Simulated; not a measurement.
# Nb2COS MXene bilayer (like faces together) in a perpendicular field, part 2 of 3

Wanted: the out-of-plane response of the Nb2COS MXene bilayer (like faces together). A positive field points along +c.

Plane-wave DFT, PBE-D3(BJ), built-in PAW (the session's first sound run).

So far. Step 2 (Relaxation): The lattice constant a goes from 3.151 to 3.177 Å.

## 3. Atoms held, field 0

A sawtooth potential applies the field, turning back in the middle of the vacuum. With the dipole correction the typed value is the field outside the slab. The induced dipole is small, so the SCF threshold is tight.

The cell differs from the one that the last finished run ended in (c 58.217 → 30.647 Å).

Input file input.yaml:

```yaml
crystal:
  lattice:
    - [3.176509723, 0.0, 0.0]
    - [-1.5882548615, 2.7509381154, 0.0]
    - [0.0, 0.0, 30.6469198001]
  atoms:
    - { symbol: S, position: [0.3333333333, 0.6666666667, 0.293667359] }
    - { symbol: Nb, position: [0.6666666667, 0.3333333333, 0.3480284419] }
    - { symbol: C, position: [0.0, 0.0, 0.3880797338] }
    - { symbol: Nb, position: [0.3333333333, 0.6666666667, 0.4281554842] }
    - { symbol: O, position: [0.6666666667, 0.3333333333, 0.4622200535] }
    - { symbol: S, position: [0.6666666667, 0.3333333333, 0.706332641] }
    - { symbol: Nb, position: [0.0, 0.0, 0.6519959876] }
    - { symbol: C, position: [0.3333333333, 0.6666666667, 0.6118635792] }
    - { symbol: Nb, position: [0.6666666667, 0.3333333333, 0.5716672874] }
    - { symbol: O, position: [0.0, 0.0, 0.5380855822] }
kpoints:
  mp_grid: { grid: [18, 18, 1] }
  band_path:
    path: [[0, 0, 0], [0.5, 0, 0], [0.33333333, 0.33333333, 0], [0, 0, 0]]
    npoints: 16
hamiltonian:
  xc: pbe
  dispersion: d3bj
scf:
  occupations: { method: fermi_dirac, width: 0.02585 }
  convergence: { dr2_threshold: 1.0e-10 }
efield:
  axis: 3
  dipole_correction: true
  ramp_position: 0.97
  ramp_width: 0.06
  amplitude: 0
output:
  dos: { projected: true, e_range: [-6, 5] }
  bader: true
  write_potential: true
  write_density: true
  volumetric_format: npy
  elf: true
```

Launch:

```
$ dft run input.yaml --threads 4 --pin off --max-ram 6144MiB --backend cpu --events-out ev --progress --plain --runs-dir out
```

Numbers of over 12 decimals in the logs are rounded to 6 here.

What it wrote:

```text
[...]
Crystal: 10 atoms, lattice volume = 267.804 Å³
Basis set: ecut = 420 eV, 5251 PW (Γ)
Bands: 52, of which v1, the nominal top of the filled ones, is band 42 counted from 1 (41 counted from 0)
Symmetry: 6 space group operations
[...]
k-points: 37 of 324 (time reversal used)
[...]
SCF iter   1: F=—  HF=-21661.144750 eV  |F-HF|=—  |Δ(HF+E_count)|=         —  Δρ=5.13e-3  dr2=6.99e-1  ethr=1.77e-3  p=0.003 e·Å  D=2.31e-3 V/Å  ΔV_dip=-0.07 eV  dr2_dipole=2.51e-2  V_vac-E_F(+/−)=5.76/5.83 eV  ⟨swp⟩=8.9  Hψ=9917  notcnv=0  defer=10
efield: sawtooth ramp at fractional position 0.9700 (set: `efield.ramp_position`, or a place that a band, a saddle search or an elastic batch's reference lends), width 0.0600; the density the first Hamiltonian is built on has a dipole p = 0.003 e·Å; the dipole correction subtracts the counter field D = 2.31e-3 V/Å, which shifts the + side's vacuum level by -0.07 eV against the − side's; the planar-averaged density in the ramp window peaks in size at 1.8e-5 e/Å³
[...]
SCF iter   2: F=—  HF=-21661.123615 eV  |F-HF|=—  |Δ(HF+E_count)|=   2.11e-2  Δρ=3.49e-3  dr2=1.71e-1  ethr=8.32e-4  p=-0.004 e·Å  D=-2.53e-3 V/Å  ΔV_dip=0.08 eV  dr2_dipole=9.03e-3  V_vac-E_F(+/−)=5.41/5.33 eV  ⟨swp⟩=2.0  Hψ=2380  notcnv=0  defer=136
[...]
SCF iter  11: F=-21661.113001 eV  HF=-21661.113001 eV  |F-HF|=1.82e-11  |Δ(HF+E_count)|=  3.64e-11  Δρ=7.37e-8  dr2=2.15e-11  ethr=1.00e-12  p=0.000 e·Å  D=1.06e-4 V/Å  ΔV_dip=-0.00 eV  dr2_dipole=1.08e-12  V_vac-E_F(+/−)=5.49/5.49 eV  ⟨swp⟩=10.3  Hψ=5618  notcnv=0
SCF 1 converged in 11 iterations: F = -21661.113001 eV  dr2 = 2.15e-11
[...]
NSCF: frozen V_eff on 49 k-points
efield: sawtooth ramp at fractional position 0.9700 (kept from the solve that this one continues, or follows in the run), width 0.0600; the density the first Hamiltonian is built on has a dipole p = 0.000 e·Å; the dipole correction subtracts the counter field D = 1.06e-4 V/Å, which shifts the + side's vacuum level by -0.00 eV against the − side's; the planar-averaged density in the ramp window peaks in size at 1.1e-6 e/Å³
[...]
SCF converged after 11 iterations
Free energy (F): -21661.113001 eV
[...]
Internal energy: -21661.107520 eV  (E = F + TS)
E sigma→0 (E₀):  -21661.110260 eV
Entropy (-TS):   -0.005481 eV (-0.548 meV/atom)
Fermi energy:    4.194059 eV
Dipole field:    D = 0.000107 V/Å  (p = 0.000159 e·Å, saw-weighted, corrected)
Work function:   Φ+ = 5.4887 eV   Φ− = 5.4920 eV
Levels:          The Fermi level and band energies are counted from a zero that moves with the ramp; work functions are not
[...]
--- Band table (eV; the first three rows and the last of 37) ---
  k-point 0: bands = [... 38 lower, 3.4632, 3.4632, 3.7845, 3.7845, 3.8011, 3.8011, 4.0139, 4.1397, ... 6 higher]
  k-point 1: bands = [... 38 lower, 3.1626, 3.1885, 3.7462, 3.7662, 4.0589, 4.0906, 4.2973, 4.4089, ... 6 higher]
  k-point 2: bands = [... 38 lower, 2.8551, 2.8706, 3.5186, 3.5436, 4.3731, 4.4052, 4.6781, 4.7882, ... 6 higher]
  k-point 36: bands = [... 38 lower, 0.8799, 0.8803, 4.7201, 4.7271, 4.9321, 4.9531, 5.6176, 5.6366, ... 6 higher]
--- Bader charges: 10 sites ---
  site symbol  charge [e]  shift [e]
     0      S     -0.7786     0.0008
     1     Nb      1.6701     0.0016
     2      C     -1.8194     0.0015
     3     Nb      2.0874     0.0006
     4      O     -1.1668     0.0001
     5      S     -0.7784     0.0008
     6     Nb      1.6689     0.0016
     7      C     -1.8178     0.0015
     8     Nb      2.0991     0.0005
     9      O     -1.1644     0.0002
  estimated error of the sums over rays = 6.9e-4 e
```

The job ended after 31 s (4 threads of Intel Xeon Platinum 8488C (Sapphire Rapids), shared host; peak memory 1 GiB; 2 min of CPU time).

This step gave:

| Item | Value |
| --- | --- |
| energy at zero smearing | -21661.1103 eV |
| work function, upper face | 5.489 eV |
| dipole along the normal | 1.59e-4 e·Å |

Running mean over a fixed 2.7 Å (it still follows the layers) of the planar mean; the ramp of the sawtooth is left out. The electron's electrostatic potential energy less the Fermi level by z:

z (Å), electron's electrostatic potential energy less the Fermi level (eV) and a bar from the least value:
```
        4        5.5 ##############################
        5        5.5 ##############################
        6        5.5 ##############################
        7        4.7 #############################
        8        0.4 ######################
        9       -4.8 ##############
       10      -11.4 ####
       11      -12.3 ##
       12      -13.9 
       13      -13.1 #
       14       -8.6 ########
       15       -1.3 ###################
       16       -3.2 ################
       17      -10.7 #####
       18      -13.4 #
       19      -13.7 
       20      -12.0 ###
       21      -10.1 ######
       22       -2.5 ##################
       23        2.1 #########################
       24        5.2 ##############################
       25        5.5 ##############################
       26        5.5 ##############################
       27        5.5 ##############################
```

The density of states has structure finer than the step of the table below, so its rows give means over 0.2 eV, whole bins alone (the curve runs from -6 to 1.99 eV). Peaks (eV: height): -5.83: 15.0, -5.59: 19.2, -4.73: 14.7, -4.51: 17.6, -4.02: 15.8, -3.74: 16.5, -2.39: 14.2.

Density of states against energy, zero at the Fermi level; means over each step:

```tsv
energy (eV)	density of states (states/eV a cell)
-5.8	10.2
-5.6	10.8
-5.4	7.63
-5.2	8.96
-5.0	5.33
-4.8	10.4
-4.6	10.8
-4.4	9.31
-4.2	7.40
-4.0	8.08
-3.8	11.7
-3.6	10.7
-3.4	6.63
-3.2	2.93
-3.0	2.97
-2.8	3.60
-2.6	5.33
-2.4	8.79
-2.2	4.38
-2.0	4.07
-1.8	3.84
-1.6	3.00
-1.4	3.22
-1.2	3.00
-1.0	3.06
-0.8	3.35
-0.6	3.36
-0.4	2.38
-0.2	1.65
0.0	3.08
0.2	3.79
0.4	2.79
0.6	2.63
0.8	3.21
1.0	3.13
1.2	6.20
1.4	8.00
1.6	10.0
1.8	6.73
```

Projected DOS per atom over height of the atomic layer and energy from the Fermi level. Layers: S Nb C Nb O O Nb C Nb S from below.

Ten even steps from '0' (0.10 states/eV) to '9' (2.24 states/eV), each cell a mean:
```
0307007030
0609009060
0204004020
0102002010
0102002010
1102002010
0001001000
0201001020
1101001011
2100000012
3100000013
5100000015
7110110117
2000000002
2100120112
5641651465
2331451332
4452532434
4432443444
2222442112
0134664310
1124664211
```
Columns: height of the atomic layer (Å) from 9 to 21.6 (not evenly spaced); rows upwards: energy from the Fermi level (eV) from -5.96 to 1.96.

Electronic bands along the path, in eV, zero at the Fermi level:

```tsv
point	band 39	band 40	band 41	band 42	band 43	band 44	band 45	band 46
Γ	-0.73	-0.73	-0.41	-0.41	-0.39	-0.39	-0.18	-0.05
halfway	-1.64	-1.63	-1.39	-1.34	0.72	0.75	1.16	1.22
M	-1.81	-1.72	-1.51	-1.49	1.15	1.22	1.95	1.96
halfway	-2.61	-2.60	-0.54	-0.51	1.39	1.40	1.48	1.51
K	-3.31	-3.31	0.53	0.53	0.74	0.76	1.42	1.44
halfway	-2.08	-2.07	-0.44	-0.42	-0.07	-0.05	1.67	1.76
Γ	-0.73	-0.73	-0.41	-0.41	-0.39	-0.39	-0.18	-0.05
```

ELF in the ca plane at fractional y = 0.333, with atoms of Nb and O and S within 0.2 Å of it. It is the smooth field of the valence electrons, not physical close to the nuclei.

Values, 5 rows by 16 columns, each cell a mean:
```
0.00 0.00 0.00 0.00 0.07 0.33 0.33 0.61 0.34 0.23 0.46 0.72 0.12 0.23 0.61 0.32
0.00 0.00 0.00 0.00 0.01 0.09 0.28 0.53 0.44 0.17 0.61 0.69 0.21 0.36 0.53 0.36
0.00 0.00 0.00 0.00 0.08 0.33 0.34 0.61 0.34 0.22 0.47 0.71 0.12 0.23 0.61 0.33
0.00 0.00 0.00 0.02 0.33 0.72 0.62 0.23 0.51 0.32 0.22 0.18 0.15 0.46 0.20 0.53
0.00 0.00 0.00 0.02 0.34 0.74 0.63 0.22 0.52 0.32 0.20 0.16 0.16 0.47 0.19 0.54
```
Columns run along c (16.0 Å, from fractional 0.11 to 0.63 of the cell), rows up along a (3.2 Å). Atoms in or near the plane, at fractional coordinates: Nb at (0.35, 0.67), O at (0.46, 0.67), Nb at (0.57, 0.67).

Valence density in the ca plane at fractional y = 0.333, with atoms of Nb and O and S within 0.2 Å of it. It is the smooth field of the valence electrons, not physical close to the nuclei.

Ten steps, logarithmic in the rise over the least value, from '0' (0.0 e/Å³) to '9' (7.0 e/Å³), each cell a mean:
```
00000000000000000123334676543333455431112467
00000000000000000012235899743223589752112689
00000000000000000011236899853223699962113689
00000000000000000012235898743223578742112589
00000000000000000123334566543333455421112456
00000000000000001234443333344445432210123333
00000000000000001234443333344455532100134433
00000000000000000234443333444444433211123333
```
Columns run along c (16.0 Å, from fractional 0.06 to 0.58 of the cell), rows up along a (3.2 Å). Atoms in or near the plane, at fractional coordinates: Nb at (0.35, 0.67), O at (0.46, 0.67), Nb at (0.57, 0.67).

Electrostatic potential energy in the ca plane at fractional y = 0.333, with atoms of Nb and O and S within 0.2 Å of it. With pseudopotentials it is smooth inside the atoms' cores, unlike the true potential.

Values in eV, 5 rows by 16 columns, each cell a mean:
```
 10  10  10  10   9   7  -2 -40 -10   2  -4  -4   8  -6 -41  -7
 10  10  10  10   9   8 -10 -64 -25   4 -16 -28   8 -17 -65 -18
 10  10  10  10   9   7  -2 -40 -11   2  -5  -5   8  -6 -42  -7
 10  10  10  10   9   2   1  -1   1  -5  -8   6   9   4  -2   1
 10  10  10  10   9   2   1   0   2  -5  -7   6   9   4  -1   2
```
Columns run along c (16.0 Å, from fractional 0.11 to 0.63 of the cell; values clipped at the 3rd and 97th percentile), rows up along a (3.2 Å). Atoms in or near the plane, at fractional coordinates: Nb at (0.35, 0.67), O at (0.46, 0.67), Nb at (0.57, 0.67).

The work function of the upper face is 5.49 eV.

## 4. Single point, field 0.05 V/Å

Edit input.yaml of step 3 so:

```diff
@@ -32,6 +32,4 @@
   ramp_width: 0.06
-  amplitude: 0
+  amplitude: 0.05
 output:
-  dos: { projected: true, e_range: [-6, 5] }
-  bader: true
   write_potential: true
@@ -39,2 +37 @@
   volumetric_format: npy
-  elf: true
```

What it wrote:

```text
[...]
Crystal: 10 atoms, lattice volume = 267.804 Å³
Basis set: ecut = 420 eV, 5251 PW (Γ)
Bands: 52, of which v1, the nominal top of the filled ones, is band 42 counted from 1 (41 counted from 0)
Symmetry: 6 space group operations
[...]
k-points: 37 of 324 (time reversal used)
[...]
k-point 0: bands = [... 38 lower, 3.4636, 3.4636, 3.7837, 3.7837, 3.8018, 3.8018, 4.0139, 4.1397, ... 6 higher]
  k-point 1: bands = [... 38 lower, 3.1620, 3.1890, 3.7453, 3.7670, 4.0580, 4.0914, 4.2971, 4.4090, ... 6 higher]
  k-point 2: bands = [... 38 lower, 2.8545, 2.8711, 3.5176, 3.5444, 4.3722, 4.4060, 4.6778, 4.7884, ... 6 higher]
  k-point 36: bands = [... 38 lower, 0.8738, 0.8863, 4.7218, 4.7254, 4.9310, 4.9541, 5.6165, 5.6378, ... 6 higher]
[key lines of the parts left out:]
SCF converged after 14 iterations
Free energy (F): -21661.113890 eV
Fermi energy:    4.193969 eV
Dipole field:    D = 0.023915 V/Å  (p = 0.035394 e·Å, saw-weighted, corrected)
```

Elapsed: 19 s, on 4 threads; peak memory 0.99 GiB; 74 s of CPU time.

The dipole is 0.0354 e·Å.

## 5. Single point, field -0.05 V/Å

Edit input.yaml of step 4 so:

```diff
@@ -32,3 +32,3 @@
   ramp_width: 0.06
-  amplitude: 0.05
+  amplitude: -0.05
 output:
```

What it wrote:

```text
[...]
Crystal: 10 atoms, lattice volume = 267.804 Å³
Basis set: ecut = 420 eV, 5251 PW (Γ)
Bands: 52, of which v1, the nominal top of the filled ones, is band 42 counted from 1 (41 counted from 0)
Symmetry: 6 space group operations
[...]
k-points: 37 of 324 (time reversal used)
[...]
k-point 0: bands = [... 38 lower, 3.4626, 3.4626, 3.7844, 3.7844, 3.8010, 3.8010, 4.0138, 4.1397, ... 6 higher]
  k-point 1: bands = [... 38 lower, 3.1629, 3.1880, 3.7466, 3.7657, 4.0595, 4.0899, 4.2973, 4.4088, ... 6 higher]
  k-point 2: bands = [... 38 lower, 2.8551, 2.8705, 3.5191, 3.5429, 4.3738, 4.4044, 4.6781, 4.7880, ... 6 higher]
  k-point 36: bands = [... 38 lower, 0.8734, 0.8866, 4.7184, 4.7288, 4.9332, 4.9520, 5.6187, 5.6353, ... 6 higher]
[key lines of the parts left out:]
SCF converged after 14 iterations
Free energy (F): -21661.113874 eV
Fermi energy:    4.194005 eV
Dipole field:    D = -0.023708 V/Å  (p = -0.035088 e·Å, saw-weighted, corrected)
```

Elapsed: 19 s, on 4 threads; peak memory 0.99 GiB.

The dipole is -0.0351 e·Å.

## 6. Atoms held, field 0.1 V/Å

Edit input.yaml of step 5 so:

```diff
@@ -32,3 +32,3 @@
   ramp_width: 0.06
-  amplitude: -0.05
+  amplitude: 0.1
 output:
```

What it wrote:

```text
[...]
Crystal: 10 atoms, lattice volume = 267.804 Å³
Basis set: ecut = 420 eV, 5251 PW (Γ)
Bands: 52, of which v1, the nominal top of the filled ones, is band 42 counted from 1 (41 counted from 0)
Symmetry: 6 space group operations
[...]
k-points: 37 of 324 (time reversal used)
[...]
k-point 0: bands = [... 38 lower, 3.4640, 3.4640, 3.7822, 3.7822, 3.8030, 3.8030, 4.0136, 4.1396, ... 6 higher]
  k-point 1: bands = [... 38 lower, 3.1611, 3.1896, 3.7440, 3.7679, 4.0569, 4.0922, 4.2967, 4.4090, ... 6 higher]
  k-point 2: bands = [... 38 lower, 2.8533, 2.8720, 3.5163, 3.5453, 4.3711, 4.4067, 4.6772, 4.7885, ... 6 higher]
  k-point 36: bands = [... 38 lower, 0.8672, 0.8926, 4.7232, 4.7235, 4.9297, 4.9550, 5.6152, 5.6388, ... 6 higher]
[key lines of the parts left out:]
SCF converged after 14 iterations
Free energy (F): -21661.116540 eV
Fermi energy:    4.193734 eV
Dipole field:    D = 0.047729 V/Å  (p = 0.070638 e·Å, saw-weighted, corrected)
```

The job ended after 19 s (4 threads; peak memory 0.96 GiB; 73 s of CPU time).

The dipole is 0.0706 e·Å.

## 7. Atoms held, field 0.2 V/Å

Edit input.yaml of step 6 so:

```diff
@@ -32,3 +32,3 @@
   ramp_width: 0.06
-  amplitude: 0.1
+  amplitude: 0.2
 output:
```

What it wrote:

```text
[...]
Crystal: 10 atoms, lattice volume = 267.804 Å³
Basis set: ecut = 420 eV, 5251 PW (Γ)
Bands: 52, of which v1, the nominal top of the filled ones, is band 42 counted from 1 (41 counted from 0)
Symmetry: 6 space group operations
[...]
k-points: 37 of 324 (time reversal used)
[...]
k-point 0: bands = [... 38 lower, 3.4644, 3.4644, 3.7777, 3.7777, 3.8060, 3.8060, 4.0124, 4.1392, ... 6 higher]
  k-point 1: bands = [... 38 lower, 3.1585, 3.1907, 3.7404, 3.7700, 4.0537, 4.0937, 4.2954, 4.4087, ... 6 higher]
  k-point 2: bands = [... 38 lower, 2.8496, 2.8741, 3.5130, 3.5472, 4.3682, 4.4081, 4.6756, 4.7885, ... 6 higher]
  k-point 36: bands = [... 38 lower, 0.8537, 0.9047, 4.7193, 4.7258, 4.9267, 4.9563, 5.6123, 5.6404, ... 6 higher]
[key lines of the parts left out:]
SCF converged after 14 iterations
Free energy (F): -21661.127129 eV
Fermi energy:    4.192836 eV
Dipole field:    D = 0.095359 V/Å  (p = 0.141129 e·Å, saw-weighted, corrected)
```

Wall time 19 s (4 threads); peak memory 0.99 GiB.

The dipole is 0.141 e·Å.

## 8. Single point, field 0.3 V/Å

Edit input.yaml of step 7 so:

```diff
@@ -32,4 +32,6 @@
   ramp_width: 0.06
-  amplitude: 0.2
+  amplitude: 0.3
 output:
+  dos: { projected: true, e_range: [-6, 5] }
+  bader: true
   write_potential: true
@@ -37 +39,2 @@
   volumetric_format: npy
+  elf: true
```

What it wrote:

```text
[...]
Crystal: 10 atoms, lattice volume = 267.804 Å³
Basis set: ecut = 420 eV, 5251 PW (Γ)
Bands: 52, of which v1, the nominal top of the filled ones, is band 42 counted from 1 (41 counted from 0)
Symmetry: 6 space group operations
[...]
k-points: 37 of 324 (time reversal used)
[...]
--- Bader charges: 10 sites ---
  site symbol  charge [e]  shift [e]
     0      S     -0.7919     0.0008
     1     Nb      1.6691     0.0016
     2      C     -1.8199     0.0015
     3     Nb      2.0878     0.0006
     4      O     -1.1669     0.0001
     5      S     -0.7651     0.0008
     6     Nb      1.6698     0.0016
     7      C     -1.8173     0.0015
     8     Nb      2.0987     0.0005
     9      O     -1.1644     0.0002
  estimated error of the sums over rays = 7.7e-4 e
[key lines of the parts left out:]
SCF converged after 14 iterations
Free energy (F): -21661.144767 eV
Fermi energy:    4.191366 eV
Dipole field:    D = 0.142997 V/Å  (p = 0.211632 e·Å, saw-weighted, corrected)
```

Wall time 34 s (4 threads); peak memory 1 GiB; 2.2 min of CPU time.

The dipole is 0.212 e·Å.

## 9. Response, atoms held

This step: plane-wave DFT, PBE-D3(BJ), built-in PAW; response to a field along the normal, atoms held.

The dipoles give the slope, and the difference of two potentials shows where the field is screened.

Numbers from this step:

```
equivalent conductor thickness p/(ε₀AE) : 14.60 Å
distance between the outer atoms        : 12.65 Å
```

The dipole of the cell by applied field:

```tsv
applied field (V/Å)	dipole of the cell (e·Å)
-0.050	-0.0351
0.000	1.6e-4
0.050	0.0354
0.100	0.0706
0.200	0.141
0.300	0.212
```

Local field over the applied field, running mean. From the potentials at -0.05 and 0.05 V/Å; running mean over 2.5 Å. Local field over applied field against z:

z (Å), local field over applied field and a bar from the least value:
```
        5      0.997 ##############################
        6      0.974 #############################
        7      0.829 #########################
        8      0.496 ###############
        9      0.160 #####
       10      0.031 #
       11      0.021 #
       12      0.013 
       13      0.003 
       14      0.000 
       15      0.004 
       16      0.003 
       17      0.002 
       18      0.005 
       19      0.020 #
       20      0.018 #
       21      0.053 ##
       22      0.262 ########
       23      0.623 ###################
       24      0.906 ###########################
       25      0.988 ##############################
       26      0.999 ##############################
```

The induced electron density oscillates, so the rows of the table below give means over windows of 1 Å about each position, cut where the curve ends. Its maxima inside the range that stand out by 2 % of the span (Å: e/Å³ per V/Å): 8.1: 0.00372, 10.8: 4.7e-4, 12.9: 3.7e-4, 17.0: 1.7e-4, 18.3: 1.6e-4, 20.6: 7.4e-4. Its minima: 10.1: -7.5e-4, 12.3: -1.6e-4, 13.6: -1.7e-4, 17.7: -3.5e-4, 19.9: -4.7e-4, 22.6: -0.00372.

Electrons, planar mean, per unit field. Table of induced electron density by z; means over each step:

```tsv
z (Å)	induced electron density (e/Å³ per V/Å)
5	1.4e-5
6	1.4e-4
7	0.00107
8	0.00316
9	0.00120
10	-3.4e-4
11	1.9e-4
12	8.8e-6
13	1.4e-4
14	-7.9e-5
15	-8.3e-6
16	1.3e-5
17	6.7e-5
18	-9.2e-5
19	-6.8e-5
20	-2.0e-5
21	-1.5e-4
22	-0.00195
23	-0.00268
24	-5.5e-4
25	-6.4e-5
26	-6.5e-6
```

By hand: between -0.05 and 0.05 V/Å the dipole changes by 0.07048 e·Å, a slope of 0.7048 e·Å²/V. A perfect conductor of thickness t has p = ε₀AEt, so t = 180.95 × 0.7048 / 8.738 = 14.60 Å (e/ε₀ = 180.95 V·Å, A in Å²).

The induced dipole is that of a conductor 14.60 Å thick.

(Part 2 of 3 ends here.)

[Logs are printed without paths, hosts, clocks, repeated set-up lines and the standing remarks that a program may print on its own settings, such as how far it seeks lower states.]

[Hosts, paths, dates, database ids (printed as entryN), source tags and the programs' standing remarks are cut or masked in the printed files.]

[Maps of the electrostatic potential energy from the program leave out the sawtooth potential of an applied field or a dipole correction, so their vacuum need not be flat; planar profiles and work functions include it.]

[The density of states shown here was stored with 400 of the rows of the run's finer table, so its peaks can read low, often by over a quarter, or be missed, and its means over a window can be off by a tenth or more.]
